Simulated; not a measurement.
# MoSi2N4/MoSi2N4 (MoSi2N4 type bilayer): the gap up the ladder of methods

Which level of theory is worth its cost for the gap of MoSi2N4/MoSi2N4 (MoSi2N4 type bilayer)?

Method: density functionals, hybrids and G0W0, plane waves, PAW.

## 1. Set-up

The cell holds 14 atoms: 2 Mo, 8 N and 4 Si. Its edges and angles: a = 2.894 Å, b = 2.894 Å, c = 56.700 Å, α = 90.0°, β = 90.0°, γ = 120.0°. Regions: layer 1 (MoSi2N4), 7 atoms (1 Mo, 4 N and 2 Si); layer 2 (MoSi2N4), 7 atoms (1 Mo, 4 N and 2 Si). Vacuum lies along c.

As a file:

```cif
data_structure
_symmetry_space_group_name_H-M 'P 1'
_symmetry_Int_Tables_number 1
_cell_length_a 2.8945
_cell_length_b 2.8945
_cell_length_c 56.7000
_cell_angle_alpha 90.000
_cell_angle_beta 90.000
_cell_angle_gamma 120.000
_cell_volume 411.39
loop_
_atom_site_label
_atom_site_type_symbol
_atom_site_fract_x
_atom_site_fract_y
_atom_site_fract_z
_atom_site_occupancy
Mo1 Mo 0.00000 0.00000 0.41379 1
N2 N 0.33333 0.66667 0.43570 1
N3 N 0.33333 0.66667 0.39187 1
Si4 Si 0.33333 0.66667 0.46637 1
Si5 Si 0.33333 0.66667 0.36118 1
N6 N 0.66667 0.33333 0.47524 1
N7 N 0.66667 0.33333 0.35218 1
Mo8 Mo 0.00000 0.00000 0.58621 1
N9 N 0.66667 0.33333 0.60813 1
N10 N 0.66667 0.33333 0.56430 1
Si11 Si 0.66667 0.33333 0.63882 1
Si12 Si 0.66667 0.33333 0.53363 1
N13 N 0.33333 0.66667 0.64782 1
N14 N 0.33333 0.66667 0.52476 1
```

The structure was relaxed with PBE-D3(BJ). At the settings of the band run the largest force is still 0.13 eV/Å. The runs that relaxed it are not among those shown. The Coulomb interaction is cut off across the vacuum.

## 2. PBE on the 9×9×1 mesh

The cheap functional maps the bands first; the places of the edges decide which points the dearer methods must see.

This step: DFT, PBE, plane waves, PAW; PAW set soft_1.

input.yaml reads:

```yaml
crystal:
  lattice:
    - [2.8944902083, 0.0, 0.0]
    - [-1.4472451041, 2.5067020514, 0.0]
    - [0.0, 0.0, 56.7]
  atoms:
    - { symbol: Mo, position: [0.0, 0.0, 0.4137932901] }
    - { symbol: "N", position: [0.3333333333, 0.6666666667, 0.4357039036] }
    - { symbol: "N", position: [0.3333333333, 0.6666666667, 0.3918716826] }
    - { symbol: Si, position: [0.3333333333, 0.6666666667, 0.4663730812] }
    - { symbol: Si, position: [0.3333333333, 0.6666666667, 0.3611838387] }
    - { symbol: "N", position: [0.6666666667, 0.3333333333, 0.4752382644] }
    - { symbol: "N", position: [0.6666666667, 0.3333333333, 0.3521819916] }
    - { symbol: Mo, position: [0.0, 0.0, 0.5862067099] }
    - { symbol: "N", position: [0.6666666667, 0.3333333333, 0.6081283174] }
    - { symbol: "N", position: [0.6666666667, 0.3333333333, 0.5642960964] }
    - { symbol: Si, position: [0.6666666667, 0.3333333333, 0.6388161613] }
    - { symbol: Si, position: [0.6666666667, 0.3333333333, 0.5336269188] }
    - { symbol: "N", position: [0.3333333333, 0.6666666667, 0.6478180084] }
    - { symbol: "N", position: [0.3333333333, 0.6666666667, 0.5247617356] }
  periodic: [true, true, false]
kpoints:
  mp_grid: { grid: [9, 9, 1] }
  band_path:
    path:
      - [0, 0, 0]
      - [0.5, 0, 0]
      - [0.3333333333333, 0.3333333333333, 0]
      - [0, 0, 0]
    npoints: 10
hamiltonian:
  xc: pbe
  pseudopotentials: { kind: paw, paw: { folder: soft_1 } }
scf:
  occupations: { method: fermi_dirac, width: 0.02 }
  n_extra_bands: 8
output:
  eigenvalues: true
  forces: true
  stress: true
  write_density: true
  write_potential: true
  elf: true
  volumetric_format: npy
```

Command:

```
dft run input.yaml --threads 8 --pin off --max-ram 17510MiB --backend cpu --events-out ev --progress --plain --runs-dir out
```

Numbers of over 12 decimals in the logs are rounded to 6 here.

Log:

```text
scf.n_extra_bands = 8 over 42 filled bands (N_el = 84.0): the run solves 50 bands
Engine: dft, aarch64-unknown-linux-gnu
Pseudopotentials: kind: paw
Pseudopotential: Mo, paw, valence charge 14, recommended cutoff 420 eV (normal), soft_1/Mo.paw
Pseudopotential: N, paw, valence charge 5, recommended cutoff 420 eV (normal), soft_1/N.paw
Pseudopotential: Si, paw, valence charge 4, recommended cutoff 420 eV (normal), soft_1/Si.paw
Functional definition: PBE
  parameter kappa = 0.804
  parameter beta = 0.066725
  exchange = pbe_x(kappa = kappa, mu = beta*pi^2/3)
  correlation = pbe_c(beta = beta)
Crystal: 14 atoms, lattice volume = 411.394 Å³
Basis set: ecut = 420 eV, 8049 PW (Γ), exchange–correlation on 40×40×768 points (8 copies of the dense FFT grid, shifted against one another)
Bands: 50, of which v1, the nominal top of the filled ones, is band 42 counted from 1 (41 counted from 0)
Symmetry: 12 space group operations
Space group: P-3m1 (ITA 164), of the structure as read, at distance tolerance 7.4e-5 Å
k-points: 12 of 81
Non-local potential: Mo, projectors of the file, l = 0: 3, l = 1: 2, l = 2: 2, l = 3: 1
Non-local potential: N, projectors of the file, l = 0: 2, l = 1: 2, l = 2: 1
Non-local potential: Si, projectors of the file, l = 0: 2, l = 1: 2, l = 2: 1
PAW form: soft (Blöchl's): semilocal exchange-correlation on the pseudo side does not see the compensation charge
PAW one-centre angular grid: Mo, 590 points (default); XC on 64 Gauss nodes
PAW one-centre angular grid: N, 110 points (default); XC on 64 Gauss nodes
PAW one-centre angular grid: Si, 110 points (default); XC on 64 Gauss nodes
Initial density: superposition of atomic densities (neutral atoms: chi_scale 0, normalization atom)
Initial wavefunctions: pseudopotential atomic-orbital guess
Functional: x = pbe(κ = 0.804, μ = 0.219515), c = pbe(β = 0.066725)
SCF iter   1: F=—  HF=-15559.622330 eV  |F-HF|=—  |Δ(HF+E_count)|=         —  Δρ=1.23e-1  dr2=7.30e1  ethr=3.10e-3  ⟨swp⟩=14.2  Hψ=4723  notcnv=0
preconditioner: auto → Resta (q_TF=auto, 2.094 Å⁻¹)  ε∞=2.4  [insulator: Δε(μ)=1.955 eV  Ē_g=12.990 eV  σ=0.020 eV  W_gap=1.00  n_scr=36 (ndim 8)  ℏωp=15.1 eV  f_vac=0.641  D(μ)=0.00/eV (n_scr^D=0)  ε∞_Penn≈2.4  vacuum switching on, ρ_ref=1.2e-2 e/Å³]
SCF iter   2: F=—  HF=-15544.175150 eV  |F-HF|=—  |Δ(HF+E_count)|=    1.54e1  Δρ=6.79e-2  dr2=2.77e1  ethr=3.10e-3  ⟨swp⟩=6.8  Hψ=2462  notcnv=0  defer=22
SCF iter   3: F=—  HF=-15540.611478 eV  |F-HF|=—  |Δ(HF+E_count)|=    3.56e0  Δρ=2.53e-2  dr2=2.64e0  ethr=3.10e-3  ⟨swp⟩=5.2  Hψ=1714  notcnv=0  defer=27
SCF iter   4: F=—  HF=-15540.152132 eV  |F-HF|=—  |Δ(HF+E_count)|=   4.59e-1  Δρ=1.09e-2  dr2=2.91e-1  ethr=3.10e-3  ⟨swp⟩=3.0  Hψ=965  notcnv=0  defer=30
SCF iter   5: F=—  HF=-15540.198511 eV  |F-HF|=—  |Δ(HF+E_count)|=   4.64e-2  Δρ=4.82e-3  dr2=1.39e-1  ethr=3.46e-4  ⟨swp⟩=3.7  Hψ=1354  notcnv=0  defer=30
SCF iter   6: F=—  HF=-15540.179226 eV  |F-HF|=—  |Δ(HF+E_count)|=   1.93e-2  Δρ=2.47e-3  dr2=3.61e-2  ethr=1.66e-4  ⟨swp⟩=4.2  Hψ=1115  notcnv=0  defer=30
SCF iter   7: F=—  HF=-15540.177524 eV  |F-HF|=—  |Δ(HF+E_count)|=   1.70e-3  Δρ=1.08e-3  dr2=1.56e-2  ethr=4.29e-5  ⟨swp⟩=4.2  Hψ=1576  notcnv=0  defer=30
SCF iter   8: F=—  HF=-15540.175735 eV  |F-HF|=—  |Δ(HF+E_count)|=   1.79e-3  Δρ=5.20e-4  dr2=1.79e-3  ethr=1.86e-5  ⟨swp⟩=3.8  Hψ=1104  notcnv=0  defer=30
SCF iter   9: F=—  HF=-15540.175565 eV  |F-HF|=—  |Δ(HF+E_count)|=   1.70e-4  Δρ=9.40e-5  dr2=4.69e-5  ethr=2.13e-6  ⟨swp⟩=3.5  Hψ=1412  notcnv=0  defer=30
SCF iter  10: F=—  HF=-15540.176013 eV  |F-HF|=—  |Δ(HF+E_count)|=   4.48e-4  Δρ=3.41e-5  dr2=5.20e-6  ethr=5.59e-8  ⟨swp⟩=3.8  Hψ=1526  notcnv=0  defer=30
SCF iter  11: F=—  HF=-15540.176013 eV  |F-HF|=—  |Δ(HF+E_count)|=   5.34e-7  Δρ=9.58e-6  dr2=4.31e-7  ethr=6.19e-9  ⟨swp⟩=3.1  Hψ=1323  notcnv=0  defer=30
SCF iter  12: F=-15540.176013 eV  HF=-15540.176013 eV  |F-HF|=6.70e-9  |Δ(HF+E_count)|=   1.95e-8  Δρ=3.37e-6  dr2=3.14e-8  ethr=1.19e-10  ⟨swp⟩=32.3  Hψ=8626  notcnv=0
SCF 1 converged in 12 iterations: F = -15540.176013 eV  dr2 = 3.14e-8
[...]
NSCF: frozen V_eff on 31 k-points
WARN: The output density's exchange-correlation potential varies sharply where the density is thin. Do not read a vacuum level from v_tot or v_xc, or from such a field of the output density. On a cell that repeats whose density bears no net charge and no dipole along the vacuum's axis use v_es (v_loc + v_h of the components); under efield.dipole_correction with no amplitude use v_es + v_field, which holds any externa [...]
SCF converged after 12 iterations
Free energy (F): -15540.176013 eV
Harris-Foulkes:  -15540.176013 eV  (|F-HF|=6.70e-9)
Internal energy: -15540.176013 eV  (E = F + TS)
E sigma→0 (E₀):  -15540.176013 eV
Fermi energy:    -4.466833 eV
--- Per-component energies (eV) ---
  E_band       = -1630.061265
  E_kinetic    = 2075.584343
  E_local      = -705817.623792  (includes V_loc(G=0)·N_el)
  E_nonlocal   = 656.465034
  E_hartree    = 351595.129832
  E_xc         = -1064.209250
  E_vxc        = -1247.228972  (∫ρ·V_xc dr)
  E_paw        = -9494.537199  (= ΣΔE_a)
  E_vpaw       = -487.507527  (= ΣTr[D̂ρ^β])
  E_aug_tail   = 0.007219  (compensation charges beyond the density's cutoff)
  E_ewald      = 346509.007801
  E_smearing   = -0.000000  (= −TS)
  E_closure    = -0.000000  (closes the sum)
  Σ components = -15540.176013   (vs F -15540.176013, Δ=0.00e0)
--- Forces (eV/Å), atoms counted from 1 ---
  atom   1  Mo     0.00000000     0.00000000    -0.01985490
  atom   2  N      0.00000000     0.00000000     0.00767744
  atom   3  N      0.00000000     0.00000000    -0.01873878
  atom   4  Si     0.00000000     0.00000000     0.01727557
  atom   5  Si     0.00000000     0.00000000    -0.12970929
  atom   6  N      0.00000000    -0.00000000     0.01265795
  atom   7  N      0.00000000    -0.00000000    -0.06787196
  atom   8  Mo    -0.00000000    -0.00000000     0.01985490
  atom   9  N      0.00000000    -0.00000000     0.01873878
  atom  10  N     -0.00000000    -0.00000000    -0.00767744
  atom  11  Si    -0.00000000    -0.00000000     0.12970929
  atom  12  Si     0.00000000    -0.00000000    -0.01727557
  atom  13  N     -0.00000000     0.00000000     0.06787196
  atom  14  N     -0.00000000     0.00000000    -0.01265795
  max |Σ_I F_I| component: 8.33e-17 eV/Å
--- 2D stress c σ (N/m, compression-positive) ---
        9.102932       0.000000       0.000000
        0.000000       9.102932       0.000000
        0.000000       0.000000       0.000000
  P = ½ c Tr σ = 9.1029 N/m
--- Band table (eV; the first three rows and the last of 12) ---
  k-point 0: bands = [... 38 lower, -7.9052, -7.3427, -5.4098, -5.3034, -2.5616, -2.5616, -2.5607, -2.5607, ... 4 higher]
  k-point 1: bands = [... 38 lower, -7.6016, -7.2954, -5.6433, -5.5979, -2.7530, -2.6793, -2.6021, -2.6019, ... 4 higher]
  k-point 2: bands = [... 38 lower, -7.7464, -7.4078, -6.3456, -6.3283, -2.6755, -2.6541, -2.6526, -2.5838, ... 4 higher]
  k-point 11: bands = [... 38 lower, -7.6259, -7.6259, -5.7037, -5.7037, -3.6026, -3.6026, -1.2776, -1.2776, ... 4 higher]
```

The job ended after 6.3 s (8 threads of Arm Neoverse V2, shared host; peak memory 1.4 GiB; 48 s of CPU time).

This step gave:

```yaml
filled_bands: 42
gap: 1.701 eV
valence_top_at: Γ
conduction_bottom_at: K
least_direct_gap: 2.101 eV
cell_height: 56.70 Å
thickness_between_outer_atoms: 16.76 Å
ionisation_potential_top_face: 5.303 eV
electron_affinity_top_face: 3.602 eV
```

The gap is indirect, with the least direct gap 0.40 eV higher.

## 3. PBE+SOC on the 9×9×1 mesh

The many-body steps leave out spin-orbit coupling, so its effect is taken from a two-component run, with twice the bands.

This step: DFT, PBE with spin-orbit coupling, plane waves, PAW; PAW set soft_1.

Changes to input.yaml since step 2:

```diff
@@ -24,14 +24,13 @@
   band_path:
-    path:
-      - [0, 0, 0]
-      - [0.5, 0, 0]
-      - [0.3333333333333, 0.3333333333333, 0]
-      - [0, 0, 0]
-    npoints: 10
+    path: [[0.0, 0.0, 0.0], [0.5, 0.0, 0.0], [0.3333333333, 0.3333333333, 0.0]]
+    npoints: 1
 hamiltonian:
   xc: pbe
-  pseudopotentials: { kind: paw, paw: { folder: soft_1 } }
+  pseudopotentials: { kind: paw_fr, paw: { folder: soft_1 } }
 scf:
-  occupations: { method: fermi_dirac, width: 0.02 }
-  n_extra_bands: 8
+  occupations: { method: fixed }
+  n_extra_bands: 16
+magnetization:
+  noncollinear: true
+  spin_orbit: true
 output:
```

Log:

```text
[...]
non-collinear run that drives no moment, with spin-orbit: no starting moment large enough to seed its density (crystal.atoms[].spin), no starting occupations that ask for one, no magnetisation constraint and no magnetic field, so the semilocal B_xc is pinned to zero
Crystal: 14 atoms, lattice volume = 411.394 Å³
Basis set: ecut = 420 eV, 8049 PW (Γ), exchange–correlation on 40×40×768 points (8 copies of the dense FFT grid, shifted against one another)
Bands: 100, of which v1, the nominal top of the filled ones, is band 84 counted from 1 (83 counted from 0)
Symmetry: 12 space group operations + 12 with time reversal
[...]
k-points: 12 of 81
Projection manifold: j_resolved (fully-relativistic pseudo-atomic orbitals)
[...]
atom  10  N      0.00000000    -0.00000000    -0.00774508
  atom  11  Si    -0.00000000    -0.00000000     0.12944056
  atom  12  Si    -0.00000000    -0.00000000    -0.01694088
  atom  13  N     -0.00000000     0.00000000     0.06783200
  atom  14  N      0.00000000     0.00000000    -0.01263526
  max |Σ_I F_I| component: 3.24e-17 eV/Å
--- 2D stress c σ (N/m, compression-positive) ---
        9.092637       0.000000       0.000000
        0.000000       9.092637       0.000000
        0.000000       0.000000       0.000000
  P = ½ c Tr σ = 9.0926 N/m
--- Band table (eV; the first three rows and the last of 12) ---
  k-point 0: bands = [... 80 lower, -5.4093, -5.4093, -5.3030, -5.3030, -2.6104, -2.6104, -2.6097, -2.6097, ... 12 higher]
  k-point 1: bands = [... 80 lower, -5.6426, -5.6426, -5.5972, -5.5972, -2.7674, -2.7674, -2.7023, -2.7023, ... 12 higher]
  k-point 2: bands = [... 80 lower, -6.3444, -6.3444, -6.3271, -6.3271, -2.7114, -2.7114, -2.6763, -2.6763, ... 12 higher]
  k-point 11: bands = [... 80 lower, -5.7676, -5.7676, -5.6378, -5.6378, -3.6049, -3.6049, -3.6020, -3.6020, ... 12 higher]
[key lines of the parts left out:]
SCF converged after 12 iterations
Magnetization: |M| = 0.0000 μB,  M = (+0.0000, +0.0000, +0.0000) μB
Free energy (F): -15542.525322 eV
Fermi energy:    -5.303001 eV
```

The job ended after 40 s (8 threads; peak memory 4.6 GiB).

This step gave:

```yaml
gap: 1.698 eV
valence_top_at: Γ
conduction_bottom_at: K
least_direct_gap: 2.033 eV
cell_height: 56.70 Å
thickness_between_outer_atoms: 16.76 Å
ionisation_potential_top_face: 5.303 eV
electron_affinity_top_face: 3.605 eV
```

The gap is that of PBE.

## 4. HSE06 on the 6×6×1 mesh

The screened hybrid is the usual rung above semilocal functionals: a quarter of exact exchange, cut off beyond a few ångström.

This step: DFT, HSE06, plane waves, PAW; PAW set soft_1.

Changes to input.yaml since step 3:

```diff
@@ -22,3 +22,3 @@
 kpoints:
-  mp_grid: { grid: [9, 9, 1] }
+  mp_grid: { grid: [6, 6, 1] }
   band_path:
@@ -27,17 +27,8 @@
 hamiltonian:
-  xc: pbe
-  pseudopotentials: { kind: paw_fr, paw: { folder: soft_1 } }
+  xc: hse06
+  pseudopotentials: { kind: paw, paw: { folder: soft_1 } }
 scf:
   occupations: { method: fixed }
-  n_extra_bands: 16
-magnetization:
-  noncollinear: true
-  spin_orbit: true
+  n_extra_bands: 8
 output:
   eigenvalues: true
-  forces: true
-  stress: true
-  write_density: true
-  write_potential: true
-  elf: true
-  volumetric_format: npy
```

Log:

```text
[...]
davidson cushion auto → on  (no smearing: the cushion is to keep the highest requested band from converging to the state above it; pin scf.eigensolver.cushion to override)
Crystal: 14 atoms, lattice volume = 411.394 Å³
Basis set: ecut = 420 eV, 8049 PW (Γ)
Bands: 50, of which v1, the nominal top of the filled ones, is band 42 counted from 1 (41 counted from 0)
Symmetry: 12 space group operations
[...]
k-points: 7 of 36
[...]
k-point 0: bands = [... 38 lower, -8.8078, -8.2864, -6.0032, -5.9012, -2.2584, -2.2584, -2.2576, -2.2576, ... 4 higher]
  k-point 1: bands = [... 38 lower, -8.6019, -8.3052, -6.6464, -6.6277, -2.4663, -2.3749, -2.3544, -2.3536, ... 4 higher]
  k-point 2: bands = [... 38 lower, -8.6628, -8.3113, -7.3743, -7.3159, -2.2607, -2.2545, -2.2523, -2.1659, ... 4 higher]
  k-point 6: bands = [... 38 lower, -8.6143, -8.6143, -6.2320, -6.2320, -3.6372, -3.6372, -0.8220, -0.8220, ... 4 higher]
  the weakly bound empty levels are not read free of the cell's end (exact_exchange)
[key lines of the parts left out:]
Free energy (F): -15545.816708 eV
Fermi energy:    -5.901169 eV
```

It took 64 s on 8 threads; peak memory 6.9 GiB; 7.7 min of CPU time.

Numbers from this step:

```
gap                             : 2.264 eV
valence top at                  : Γ
conduction bottom at            : K
least direct gap                : 2.595 eV
ionisation potential (top face) : 5.901 eV
electron affinity (top face)    : 3.637 eV
```

The gap stands +0.56 eV against PBE.

## 5. G0W0@PBE, 6×6×1 mesh, 381 empty bands, screening to 55 eV, PAW set soft_1 files

G0W0 replaces the xc potential by the self-energy, built once from these orbitals. Only a window of levels is corrected, while the sums run over the empty bands that the input names. This step takes PAW set soft_1 files.

This step: G0W0 on PBE, plane waves, PAW; PAW set soft_1.

Changes to input.yaml since step 4:

```diff
@@ -23,7 +23,4 @@
   mp_grid: { grid: [6, 6, 1] }
-  band_path:
-    path: [[0.0, 0.0, 0.0], [0.5, 0.0, 0.0], [0.3333333333, 0.3333333333, 0.0]]
-    npoints: 1
 hamiltonian:
-  xc: hse06
+  xc: pbe
   pseudopotentials: { kind: paw, paw: { folder: soft_1 } }
@@ -31,4 +28,8 @@
   occupations: { method: fixed }
-  n_extra_bands: 8
-output:
-  eigenvalues: true
+  convergence: { dr2_threshold: 1.0e-10 }
+gw:
+  n_empty_bands: 381
+  ecut_chi: 55.0
+  qp_bands: [v4, c4]
+  qp_kpoints: band_edges
+  screening: { model: contour_deformation }
```

Log:

```text
[...]
Crystal: 14 atoms, lattice volume = 411.394 Å³
Basis set: ecut = 420 eV, 8049 PW (Γ)
Bands: 56, of which v1, the nominal top of the filled ones, is band 42 counted from 1 (41 counted from 0)
Symmetry: 12 space group operations
[...]
k-points: 7 of 36
[...]
0    46     -2.5615   -15.2318    -3.8144   -20.2105  0.7532    -1.3620    -1.3972  root
[...]
6    43     -3.6052   -17.2246    -3.2443   -21.5584  0.7567    -2.4911    -2.5158  root
     6    44     -3.6052   -17.2246    -3.2443   -21.5584  0.7567    -2.4911    -2.5158  root
     6    45     -1.2777   -16.0987    -5.0593   -22.2987  0.7315    -0.0848    -0.1369  root
     6    46     -1.2777   -16.0987    -5.0593   -22.2987  0.7315    -0.0848    -0.1369  root
[key lines of the parts left out:]
SCF converged after 16 iterations
Free energy (F): -15540.172451 eV
Fermi energy:    -5.305528 eV
```

Elapsed: 1.8 min, on 8 threads; peak memory 4.6 GiB.

Numbers from this step:

| Property | Result |
| --- | --- |
| bands summed | 423 |
| plane waves in the screening matrix | 375 |
| G0W0 gap on the mesh | 2.458 eV |
| k of the valence top | 0, 0, 0 |
| k of the conduction bottom | 0.3333, 0.3333, 0 |
| starting gap on the mesh | 1.700 eV |
| least direct G0W0 gap on the computed points | 2.818 eV |

The gap on the mesh goes from 1.70 eV to 2.46 eV, a correction of +0.76 eV. Between the two edge states, bare exchange in place of the xc potential would open the gap by 5.48 eV, and correlation takes back 4.72 eV.

## 6. Gap and cost by level

Times are wall times on 8 threads of Arm Neoverse V2, shared host, good to a factor of about two. G0W0 rows are gaps on the mesh, lowered by the amount that the mesh misses the start's edges, a rough step that assumes the same correction there, and left as they are where G0W0 moved an edge. Each GW time includes its own self-consistent start, and the row with a band path holds that path's cost.

```csv
level,mesh,"empty bands, cutoff",gap (eV),least direct gap (eV),time
PBE,9×9×1,-,1.70,2.10,6.3 s
PBE+SOC,9×9×1,-,1.70,2.03,40 s
HSE06,6×6×1,-,2.26,2.59,64 s
G0W0@PBE,6×6×1,"381, 55 eV",2.46,-,1.8 min
```

## 7. Outcome

| Quantity | Value |
| --- | --- |
| PBE | 1.70 eV |
| PBE+SOC | 1.70 eV |
| HSE06 | 2.26 eV |
| G0W0@PBE | 2.46 eV (423 bands) |
| how G0W0 is read | gap on the mesh, lowered by the amount that the mesh misses the start's edges, a rough step that assumes the same correction there |
| known limits | not at the basis limit; coarse mesh for a sheet; no spin-orbit coupling |

In words: The lowest rung within 0.25 eV of G0W0@PBE is HSE06 (2.26 eV). Of the functionals, HSE06 lies nearest G0W0@PBE (−0.19 eV). Spin-orbit coupling changes the PBE gap by −0.003 eV; only rows marked SOC hold it. Bands and cutoff are finite, so the gap is not at the basis limit. The miss can reach some tenths of an eV and take either sign; the mesh is an error of its own. The mesh in the plane is coarse for a sheet; gap and any exciton binding can still move on denser ones.

[Paths, hosts, dates, memory and timing lines, banners, echoed tables and standing remarks are left out of the program output.]

[Logs are printed without paths, hosts, clocks, repeated set-up lines and the standing remarks that a program may print on its own settings, such as how far it seeks lower states.]

[Runs of the session that timed out or met a known fault of the program may be left out.]

[Cells called generated may have been cut or substituted from an entry of the Crystallography Open Database or the Materials Project.]

[Hosts, paths, dates, database ids (printed as entryN), source tags and the programs' standing remarks are cut or masked in the printed files.]
